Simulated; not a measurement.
**2H-TaSeTe bilayer (AA) in a perpendicular field**

Wanted: the out-of-plane response of the 2H-TaSeTe bilayer (AA). A positive field points along +c.

Calculated with an electronic-structure code; plane-wave DFT, PBE-D4, built-in PAW.

## (1) The starting structure

The cell holds 6 atoms: 2 Te, 2 Ta and 2 Se. Its edges and angles: a = 3.722 Å, b = 3.722 Å, c = 52.215 Å, α = 90.0°, β = 90.0°, γ = 120.0°. Regions: layer 1: 2H-TaSeTe, 3 atoms (1 Te, 1 Ta and 1 Se); layer 2: 2H-TaSeTe, 3 atoms (1 Te, 1 Ta and 1 Se). Vacuum lies along c.

## (2) Relaxing the slab

The starting cell is a guess, so the in-plane lattice and the atoms are relaxed first, with the slab cut off from its images along the normal.

Input file input.yaml:

```yaml
crystal:
  lattice:
    - [3.72226, 0.0, 0.0]
    - [-1.86113, 3.2235717195, 0.0]
    - [0.0, 0.0, 52.2148837049]
  atoms:
    - { symbol: Te, position: [0.3333333333, 0.6666666667, 0.3983538509] }
    - { symbol: Ta, position: [0.0, 0.0, 0.4364963425], spin: 1.0 }
    - { symbol: Se, position: [0.3333333333, 0.6666666667, 0.4693573961] }
    - { symbol: Te, position: [0.3333333333, 0.6666666667, 0.5306426039] }
    - { symbol: Ta, position: [0.0, 0.0, 0.5687850954], spin: -1.0 }
    - { symbol: Se, position: [0.3333333333, 0.6666666667, 0.6016461491] }
  periodic: [true, true, false]
magnetization:
  spin_polarized: true
kpoints:
  mp_grid: { grid: [12, 12, 1] }
hamiltonian:
  xc: pbe
  dispersion: d4
scf:
  occupations: { method: fermi_dirac, width: 0.05 }
  convergence: { dr2_threshold: 1.0e-09 }
relax:
  f_tol: 0.004
  max_steps: 90
  cell: {}
output:
  write_potential: true
  write_density: true
  volumetric_format: npy
```

Started as:

```
$ dft run input.yaml --threads 4 --pin off --max-ram 12288MiB --backend cpu --events-out ev --progress --plain --runs-dir out
```

Numbers of over 12 decimals in the logs are rounded to 6 here.

The log of the run:

```text
Warning: relax.cell: scf.convergence.dr2_threshold = 1e-9 eV is looser than the 1.41185297055e-10 eV advised for a relaxation that steers and ends on the stress (1e-10 eV for each atom of the cell: 6, times the square of relax.cell.stress_2d_tol = 0.05 N/m over 20.6 Å (the atoms' height at the walk's start and 5 Å past either face), 2.425e-2 GPa, over a crystal's default 0.05). What an SCF threshold leaves in a stress goes as its square root, and in the free energy as the threshold itself, and one threshold admits the most on a small cell: [figures from the program's tests cut] Set scf.convergence.dr2_threshold to 1.41185297055e-10 eV or tighter. [rest of the remark cut]
Engine: dft, aarch64-unknown-linux-gnu
Pseudopotentials: kind: paw
Pseudopotential: Te, paw, valence charge 16, recommended cutoff 420 eV (normal), Te.paw
Pseudopotential: Ta, paw, valence charge 13, recommended cutoff 420 eV (normal), Ta.paw
Pseudopotential: Se, paw, valence charge 16, recommended cutoff 420 eV (normal), Se.paw
Functional definition: PBE
  parameter kappa = 0.804
  parameter beta = 0.066725
  exchange = pbe_x(kappa = kappa, mu = beta*pi^2/3)
  correlation = pbe_c(beta = beta)
Crystal: 6 atoms, lattice volume = 626.525 Å³
Basis set: ecut = 420 eV, 12319 PW (Γ), exchange–correlation on 50×50×720 points (8 copies of the dense FFT grid, shifted against one another)
Bands: 56, of which v1, the nominal top of the filled ones, is band 45 counted from 1 (44 counted from 0)
Symmetry: 6 space group operations
Space group: P3m1 (ITA 156), of the structure as read, at distance tolerance 8.6e-5 Å
Magnetic group: BNS 156.49 (UNI 1279), of the structure as read, at distance tolerance 8.6e-5 Å
k-points: 19 of 144 (time reversal used)
Non-local potential: Te, projectors of the file, l = 0: 2, l = 1: 2, l = 2: 2, l = 3: 2
Non-local potential: Ta, projectors of the file, l = 0: 3, l = 1: 2, l = 2: 2, l = 3: 1
Non-local potential: Se, projectors of the file, l = 0: 2, l = 1: 2, l = 2: 3, l = 3: 1
PAW form: soft (Blöchl's): semilocal exchange-correlation on the pseudo side does not see the compensation charge
PAW one-centre angular grid: Te, 590 points (default); XC on 64 Gauss nodes
PAW one-centre angular grid: Ta, 590 points (default); XC on 64 Gauss nodes
PAW one-centre angular grid: Se, 590 points (default); XC on 64 Gauss nodes
Initial density: superposition of atomic densities (neutral atoms: chi_scale 0, normalization atom)
Starting moments: Σ|m| = 2 μB on 2 of 6 sites
Starting magnetic order: compensated ferrimagnet; no operation exchanges its spin sublattices
Initial wavefunctions: pseudopotential atomic-orbital guess
Functional: x = pbe(κ = 0.804, μ = 0.219515), c = pbe(β = 0.066725)
iter 1 solved again at ethr=3.07e-3 eV; its pass at ethr=3.10e-3 eV (dr2=2.76e0 eV) is discarded
SCF iter   1: F=—  HF=-44767.475076 eV  |F-HF|=—  |Δ(HF+E_count)|=         —  Δρ=8.39e-3 (↑8.39e-3 ↓8.32e-3)  dr2=2.77e0  dr2_m=4.22e-2  M=-0.018 μB ∫|m|=1.694 μB  β_m=0.30  ethr=3.07e-3  ⟨swp⟩=1.9  Hψ=13574  notcnv=0
Mixer restart at iter 1: flushing history
preconditioner: auto → LDOS  [metal: Δε(μ)=0.048 eV  Ē_g=7.694 eV  σ=0.050 eV  W_gap=0.23  n_scr=62 (ndim 8)  ℏωp=8.7 eV  f_vac=0.721  D(μ)=3.31/eV (n_scr^D=16)]
spin=Collinear: LDOS preconditioning applied to the charge; magnetization (m = ρ↑ − ρ↓) channel mixes plain (no charge-response kernel on spin).
SCF iter   2: F=—  HF=-44767.028700 eV  |F-HF|=—  |Δ(HF+E_count)|=   4.46e-1  Δρ=5.90e-3 (↑5.90e-3 ↓5.79e-3)  dr2=1.09e0  dr2_m=2.24e-2  M=-0.026 μB ∫|m|=1.663 μB  β_m=0.54  ethr=3.07e-3  ⟨swp⟩=2.8  Hψ=2981  notcnv=0
SCF iter   3: F=—  HF=-44766.874531 eV  |F-HF|=—  |Δ(HF+E_count)|=   1.54e-1  Δρ=1.63e-3 (↑1.63e-3 ↓1.60e-3)  dr2=3.45e-2  dr2_m=2.29e-3  M=-0.048 μB ∫|m|=1.547 μB  β_m=0.66  ethr=1.21e-3  ⟨swp⟩=4.7  Hψ=4328  notcnv=0  defer=8
SCF iter   4: F=—  HF=-44766.894948 eV  |F-HF|=—  |Δ(HF+E_count)|=         —  Δρ=9.42e-4 (↑9.42e-4 ↓8.70e-4)  dr2=1.00e-2  dr2_m=3.66e-3  M=-0.077 μB ∫|m|=1.331 μB  β_m=0.66  ethr=3.83e-5  ⟨swp⟩=3.6  Hψ=5230  notcnv=0  defer=83
SCF iter   5: F=—  HF=-44766.895765 eV  |F-HF|=—  |Δ(HF+E_count)|=   8.18e-4  Δρ=4.65e-4 (↑3.92e-4 ↓4.65e-4)  dr2=2.18e-3  dr2_m=9.84e-4  M=-0.092 μB ∫|m|=1.270 μB  β_m=0.82  ethr=1.11e-5  ⟨swp⟩=2.7  Hψ=3412  notcnv=0  defer=83
SCF iter   6: F=—  HF=-44766.896916 eV  |F-HF|=—  |Δ(HF+E_count)|=   1.15e-3  Δρ=2.80e-4 (↑2.80e-4 ↓2.50e-4)  dr2=1.48e-3  dr2_m=3.55e-4  M=-0.107 μB ∫|m|=1.198 μB  β_m=0.80  ethr=2.42e-6  ⟨swp⟩=2.9  Hψ=3676  notcnv=0  defer=83
SCF iter   7: F=—  HF=-44766.897243 eV  |F-HF|=—  |Δ(HF+E_count)|=   3.27e-4  Δρ=1.45e-4 (↑1.45e-4 ↓1.41e-4)  dr2=3.32e-5  dr2_m=1.12e-4  M=-0.122 μB ∫|m|=1.135 μB  β_m=0.90  ethr=1.64e-6  ⟨swp⟩=2.8  Hψ=3545  notcnv=0  defer=83
SCF iter   8: F=—  HF=-44766.897558 eV  |F-HF|=—  |Δ(HF+E_count)|=   3.15e-4  Δρ=9.14e-5 (↑8.01e-5 ↓9.14e-5)  dr2=4.25e-5  dr2_m=3.96e-5  M=-0.137 μB ∫|m|=1.080 μB  β_m=0.95  ethr=3.68e-8  ⟨swp⟩=4.3  Hψ=5180  notcnv=0  defer=83
SCF iter   9: F=—  HF=-44766.897760 eV  |F-HF|=—  |Δ(HF+E_count)|=   2.03e-4  Δρ=2.73e-5 (↑2.61e-5 ↓2.73e-5)  dr2=5.68e-6  dr2_m=3.31e-6  M=-0.160 μB ∫|m|=1.003 μB  β_m=0.98  ethr=3.68e-8  ⟨swp⟩=4.1  Hψ=5070  notcnv=0  defer=83
SCF iter  10: F=—  HF=-44766.897779 eV  |F-HF|=—  |Δ(HF+E_count)|=   1.83e-5  Δρ=1.13e-5 (↑1.12e-5 ↓1.13e-5)  dr2=6.45e-7  dr2_m=6.51e-7  M=-0.167 μB ∫|m|=0.985 μB  β_m=0.99  ethr=6.32e-9  ⟨swp⟩=3.8  Hψ=4773  notcnv=0  defer=83
SCF iter  11: F=—  HF=-44766.897782 eV  |F-HF|=—  |Δ(HF+E_count)|=   3.55e-6  Δρ=5.81e-6 (↑5.73e-6 ↓5.81e-6)  dr2=2.80e-7  dr2_m=1.76e-7  M=-0.172 μB ∫|m|=0.977 μB  β_m=0.99  ethr=7.17e-10  ⟨swp⟩=4.4  Hψ=5188  notcnv=0  defer=83
SCF iter  12: F=—  HF=-44766.897783 eV  |F-HF|=—  |Δ(HF+E_count)|=   6.29e-7  Δρ=4.13e-6 (↑4.13e-6 ↓3.98e-6)  dr2=4.27e-7  dr2_m=9.00e-8  M=-0.174 μB ∫|m|=0.973 μB  β_m=1.00  ethr=3.11e-10  ⟨swp⟩=3.7  Hψ=4693  notcnv=0  defer=83
SCF iter  13: F=—  HF=-44766.897783 eV  |F-HF|=—  |Δ(HF+E_count)|=   2.18e-7  Δρ=2.98e-6 (↑2.98e-6 ↓2.77e-6)  dr2=4.21e-7  dr2_m=4.15e-8  M=-0.175 μB ∫|m|=0.973 μB  β_m=1.00  ethr=3.11e-10  ⟨swp⟩=3.0  Hψ=4217  notcnv=0  defer=83
SCF iter  14: F=—  HF=-44766.897783 eV  |F-HF|=—  |Δ(HF+E_count)|=   1.58e-7  Δρ=2.03e-6 (↑1.63e-6 ↓2.03e-6)  dr2=1.18e-7  dr2_m=9.24e-9  M=-0.177 μB ∫|m|=0.973 μB  β_m=0.81  ethr=3.11e-10  ⟨swp⟩=3.0  Hψ=4365  notcnv=0  defer=83
[...]
relax step   4: F+E_penalty+E_count = -44767.91671957 eV  Δ(F+E_penalty+E_count) = -1.858e-3 eV  max|allowed force component| = 8.585e-2 eV/Å  Δτ_max = 0.0346 Å  P = -0.095 N/m  Ω = 569.893 Å³  energy of the carried Pulay correction = +2.368e-3 eV  fix = [c, alpha, beta]  reactions: c -0.000 N/m  (12 SCF iters, accepted)
[...]
relax step   5: F+E_penalty+E_count = -44767.91698085 eV  Δ(F+E_penalty+E_count) = -2.613e-4 eV  max|allowed force component| = 6.596e-3 eV/Å  Δτ_max = 0.0073 Å  P = +0.009 N/m  Ω = 569.663 Å³  energy of the carried Pulay correction = +2.378e-3 eV  fix = [c, alpha, beta]  reactions: c +0.000 N/m  (8 SCF iters, accepted)
[...]
relax step   6: F+E_penalty+E_count = -44767.91698291 eV  Δ(F+E_penalty+E_count) = -2.066e-6 eV  max|allowed force component| = 4.960e-4 eV/Å  Δτ_max = 0.0003 Å  P = -0.001 N/m  Ω = 569.663 Å³  energy of the carried Pulay correction = +2.378e-3 eV  fix = [c, alpha, beta]  reactions: c -0.000 N/m  (6 SCF iters, accepted)
Basis set: ecut = 420 eV, 11017 PW (Γ), exchange–correlation on 48×48×720 points (8 copies of the dense FFT grid, shifted against one another)
Initial wavefunctions: pseudopotential atomic-orbital guess (no wavefunctions were taken with the density)
iter 1 solved again at ethr=1.36e-7 eV; its pass at ethr=3.10e-3 eV (dr2=1.23e-4 eV) is discarded
SCF iter   1: F=—  HF=-44767.914937 eV  |F-HF|=—  |Δ(HF+E_count)|=         —  Δρ=2.26e-5 (↑2.26e-5 ↓2.26e-5)  dr2=1.46e-6  dr2_m=4.01e-11  M=-0.000 μB ∫|m|=0.000 μB  β_m=0.65  ethr=1.36e-7  ⟨swp⟩=7.1  Hψ=21226  notcnv=0
spin=Collinear: LDOS preconditioning applied to the charge; magnetization (m = ρ↑ − ρ↓) channel mixes plain (no charge-response kernel on spin).
SCF iter   2: F=—  HF=-44767.914993 eV  |F-HF|=—  |Δ(HF+E_count)|=   5.64e-5  Δρ=7.87e-6 (↑7.87e-6 ↓7.87e-6)  dr2=2.67e-7  dr2_m=3.34e-11  M=-0.000 μB ∫|m|=0.000 μB  β_m=0.52  ethr=1.63e-9  ⟨swp⟩=3.4  Hψ=4722  notcnv=0
SCF iter   3: F=—  HF=-44767.914993 eV  |F-HF|=—  |Δ(HF+E_count)|=   3.43e-7  Δρ=2.93e-6 (↑2.93e-6 ↓2.93e-6)  dr2=2.64e-8  dr2_m=2.89e-11  M=-0.000 μB ∫|m|=0.000 μB  β_m=0.60  ethr=2.97e-10  ⟨swp⟩=3.6  Hψ=4827  notcnv=0
SCF iter   4: F=—  HF=-44767.914993 eV  |F-HF|=—  |Δ(HF+E_count)|=   8.38e-8  Δρ=3.86e-7 (↑3.86e-7 ↓3.85e-7)  dr2=1.02e-9  dr2_m=2.52e-11  M=-0.000 μB ∫|m|=0.000 μB  β_m=0.68  ethr=2.93e-11  ⟨swp⟩=2.9  Hψ=3762  notcnv=0
SCF iter   5: F=-44767.914993 eV  HF=-44767.914993 eV  |F-HF|=1.63e-9  |Δ(HF+E_count)|=   4.80e-9  Δρ=8.55e-8 (↑8.54e-8 ↓8.55e-8)  dr2=9.03e-11  dr2_m=8.81e-12  M=-0.000 μB ∫|m|=0.000 μB  ethr=1.11e-12  ⟨swp⟩=14.5  Hψ=17517  notcnv=0
the starting moments were not kept: the SCF closed with an absolute magnetisation of 1.2e-4 μB, where they sum to 2 μB in size (2 sites). That is at most 0.1 of that sum.
SCF 7 converged in 5 iterations: F = -44767.914993 eV  dr2 = 9.03e-11
relax step   7: F+E_penalty+E_count = -44767.91499341 eV  Δ(F+E_penalty+E_count) = +1.990e-3 eV  max|allowed force component| = 2.436e-4 eV/Å  Δτ_max = 0.0000 Å  P = -0.015 N/m  Ω = 569.663 Å³  fix = [c, alpha, beta]  reactions: c -0.000 N/m  stress off target by 1.49e-2 N/m on what of the cell is left free  SCF on the basis re-selected at this cell (its energy is not comparable with the rows above)  (5 SCF iters)
basis re-selected at this cell: Δ(F+E_penalty+E_count) = +1.990e-3 eV, ΔP = -0.014 N/m vs the last step (what re-selecting the basis moved, of the pressure what is left beyond the Pulay correction that the steps carried, after the strain that the cell walked since its last selection, with what the two solves' SCF thresholds leave and, on support functions, any second-order correction that the steps lacked; it is no measure of the basis error at this ecutwfc). The dense FFT grid was sized anew with the basis: this SCF ran on 24×24×360 points, the steps before it on 25×25×360, so part of this shift can come from that change (see relax.cell in the input reference). [rest of the remark cut]
WARN: The output density's exchange-correlation potential varies sharply where the density is thin. Do not read a vacuum level from v_tot or v_xc, or from such a field of the output density. On a cell that repeats whose density bears no net charge and no dipole along the vacuum's axis use v_es (v_loc + v_h of the components); under efield.dipole_correction with no amplitude use v_es + v_field, which holds any externa [...]
SCF converged after 5 iterations
Magnetization: -0.0001 μB (45.0000 up, 45.0000 down)
Absolute magnetization: 0.0001 μB (∫|ρ↑−ρ↓|, with the PAW one-centre terms)
Spin contamination: 0.0000 ħ² per cell (⟨S²⟩ above its minimum at these occupations)
Per-site moments (μB) at R_I (Å): [(1.0177766920996631e-6, 1.156576), (1.4174517653285129e-5, 1.069988), (1.3016347380284914e-6, 1.069988), (-2.9814479729626973e-6, 1.155011), (-4.2225470945404374e-5, 1.072036), (-4.513455606758592e-6, 1.072036)]
Free energy (F): -44767.914993 eV
Harris-Foulkes:  -44767.914993 eV  (|F-HF|=1.63e-9)
Internal energy: -44767.863693 eV  (E = F + TS)
E sigma→0 (E₀):  -44767.889343 eV
Entropy (-TS):   -0.051300 eV (-8.550 meV/atom)
Fermi energy:    -5.007470 eV
--- Per-component energies (eV) ---
  E_band       = -2977.867629
  E_kinetic    = 1332.195337
  E_local      = -582773.512945  (includes V_loc(G=0)·N_el)
  E_nonlocal   = -1783.217664
  E_hartree    = 290804.802110
  E_xc         = -895.009870
  E_vxc        = -814.192022  (∫ρ·V_xc dr)
  E_paw        = -29940.919145  (= ΣΔE_a)
  E_vpaw       = -548.741733  (= ΣTr[D̂ρ^β])
  E_aug_tail   = -0.001209  (compensation charges beyond the density's cutoff)
  E_ewald      = 278489.817098
  E_disp       = -2.017406  (pairwise vdW)
  E_smearing   = -0.051300  (= −TS)
  E_closure    = -0.000000  (closes the sum)
  Σ components = -44767.914993   (vs F -44767.914993, Δ=0.00e0)
--- Forces (eV/Å), atoms counted from 1 ---
  atom   1  Te     0.00000000    -0.00000000     0.00020002
  atom   2  Ta    -0.00000000    -0.00000000    -0.00009066
  atom   3  Se     0.00000000    -0.00000000    -0.00009365
  atom   4  Te     0.00000000    -0.00000000     0.00014708
  atom   5  Ta    -0.00000000    -0.00000000     0.00008156
  atom   6  Se     0.00000000    -0.00000000    -0.00024347
  max |Σ_I F_I| component: 8.77e-7 eV/Å
--- 2D stress c σ (N/m, compression-positive) ---
       -0.014904       0.000000      -0.000000
        0.000000      -0.014904      -0.000000
       -0.000000      -0.000000      -0.000000
  P = ½ c Tr σ = -0.0149 N/m
--- Band table (eV; the first three rows and the last of 38) ---
  k-point 0 ↑: bands = [... 41 lower, -5.4399, -5.4196, -5.4196, -4.5836, -4.1851, -1.9894, -1.9894, -1.9515, ... 7 higher]
  k-point 1 ↑: bands = [... 41 lower, -5.5997, -5.5551, -5.5327, -4.6099, -4.2832, -2.2155, -2.1222, -1.9774, ... 7 higher]
  k-point 2 ↑: bands = [... 41 lower, -5.9053, -5.7588, -5.7319, -4.8088, -4.6190, -2.7160, -2.4873, -2.1577, ... 7 higher]
  k-point 18 ↓: bands = [... 41 lower, -7.8795, -6.9033, -6.3852, -4.5495, -4.4831, -3.1505, -3.1370, -2.1228, ... 7 higher]
  the weakly bound empty levels are not read free of the cell's end (no_gap_told)
--- Relaxed structure (6 steps of the walk, 6 accepted, 1 SCFs on fresh bases) ---
  F+E_penalty+E_count = -44767.91499341 eV   max|allowed force component| = 2.436e-4 eV/Å   (the final SCF, on the basis selected at the relaxed cell)
  cell:  # Å, volume = 569.6632 Å³
    - [3.549332, -6.39962735301874e-18, 0]
    - [-1.774666, 3.073812, 0]
    - [0, 0, 52.2148837049]
  atoms:
    - { symbol: Te, position: [0.333333, 0.666667, 0.397267] }
    - { symbol: Ta, position: [-1.3388836226673818e-18, -2.878355989888597e-17, 0.433917] }
    - { symbol: Se, position: [0.333333, 0.666667, 0.464374] }
    - { symbol: Te, position: [0.333333, 0.666667, 0.535341] }
    - { symbol: Ta, position: [1.6090574105951304e-18, -2.878355989888598e-17, 0.571885] }
    - { symbol: Se, position: [0.333333, 0.666667, 0.602497] }
```

Elapsed: 11 min, on 4 threads of Arm Neoverse N1, shared host; peak memory 1.9 GiB.

Relaxation path:

```csv
step,energy less that of the first step (eV),largest force component (eV/Å),volume (Å³)
1,0.0000,2.2974,626.52
2,-0.8204,0.5999,606.45
3,-1.0171,0.2042,571.09
4,-1.0189,0.0858,569.89
5,-1.0192,0.0066,569.66
6,-1.0192,0.0005,569.66
7*,-1.0172,0.0002,569.66
```

Relaxation steps marked * repeat the geometry before them on a plane-wave basis chosen anew for their cell, so energy and pressure can jump there.

Forces are held to the 6 operations that the run works with; a distortion that breaks them can't arise in this run.

```csv
cell as run,before,after,change
a (Å),3.722,3.549,-4.6 %
b (Å),3.722,3.549,-4.6 %
```

The atoms that moved most (Å, along periodic axes as changes of fractional coordinates times the final cell, across vacuum about the mean position):

```csv
atom,dx,dy,dz,length
Se3,0.000,0.000,-0.260,0.260
Te4,0.000,0.000,0.245,0.245
Ta5,0.000,0.000,0.162,0.162
Ta2,0.000,0.000,-0.135,0.135
Te1,0.000,0.000,-0.057,0.057
Se6,0.000,0.000,0.044,0.044
```

The relaxed structure:

```xyz
6
Lattice="3.5493 0.0000 0.0000 -1.7747 3.0738 0.0000 0.0000 0.0000 52.2149" Properties=species:S:1:pos:R:3
Te    0.0000    2.0492   20.7433
Ta    0.0000    0.0000   22.6569
Se    0.0000    2.0492   24.2473
Te    0.0000    2.0492   27.9528
Ta    0.0000    0.0000   29.8609
Se    0.0000    2.0492   31.4593
```

This step gave:

- energy at zero smearing: -44767.8893 eV

The lattice constant a goes from 3.722 to 3.549 Å.

[end of part 1 of 3]

[Logs are printed without paths, hosts, clocks, repeated set-up lines and the standing remarks that a program may print on its own settings, such as how far it seeks lower states.]

[Hosts, paths, dates, database ids (printed as entryN), source tags and the programs' standing remarks are cut or masked in the printed files.]

[Maps of the electrostatic potential energy from the program leave out the sawtooth potential of an applied field or a dipole correction, so their vacuum need not be flat; planar profiles and work functions include it.]
